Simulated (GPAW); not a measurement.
Computed results, one entry a study.

```
Ta2NOS MXene monolayer in an electric field
1.0
     3.18875    0.00000    0.00000
    -1.59437    2.76154    0.00000
     0.00000    0.00000   23.05700
S Ta N O
1 2 1 1
Direct
  0.33333 0.66667 0.39034
  0.66667 0.33333 0.46110
  0.33333 0.66667 0.56386
  0.00000 0.00000 0.51539
  0.66667 0.33333 0.60966
# method: GPAW, PAW setups; slab in vacuum (and 2 further levels or steps)
# program: GPAW 26.7.0
# settings of one run: mode pw, cutoff 500 eV, PBE, k mesh (12, 12), fermi-dirac smearing, smearing width 0.05 eV, nbands 160, dipole on, probe 6.8 Å, vac 9 Å
# cost: 9 runs, 72 min in all on 1 thread of Arm Neoverse V1, shared host (the runs of this entry)
# notes: The cell holds an odd number of electrons, so without spin polarisation it must come out metallic and without a moment, whatever its true state. The layer’s cell and atoms come from the relaxation; spin-orbit coupling and temperature are left out.
# work function, upper and lower face: 5.035 and 5.042 eV
# dipole along the normal: 3.7e-5 e Å, near the numerical noise
# induced dipole per field: 0.318 e Å per V/Å
# out-of-plane polarisability per area, α/(ε0 A): 6.53 Å
```

[Logs are printed without paths, hosts, clocks, repeated set-up lines and the standing remarks that a program may print on its own settings, such as how far it seeks lower states.]

[Hosts, paths, dates, database ids (printed as entryN), source tags and the programs' standing remarks are cut or masked in the printed files.]
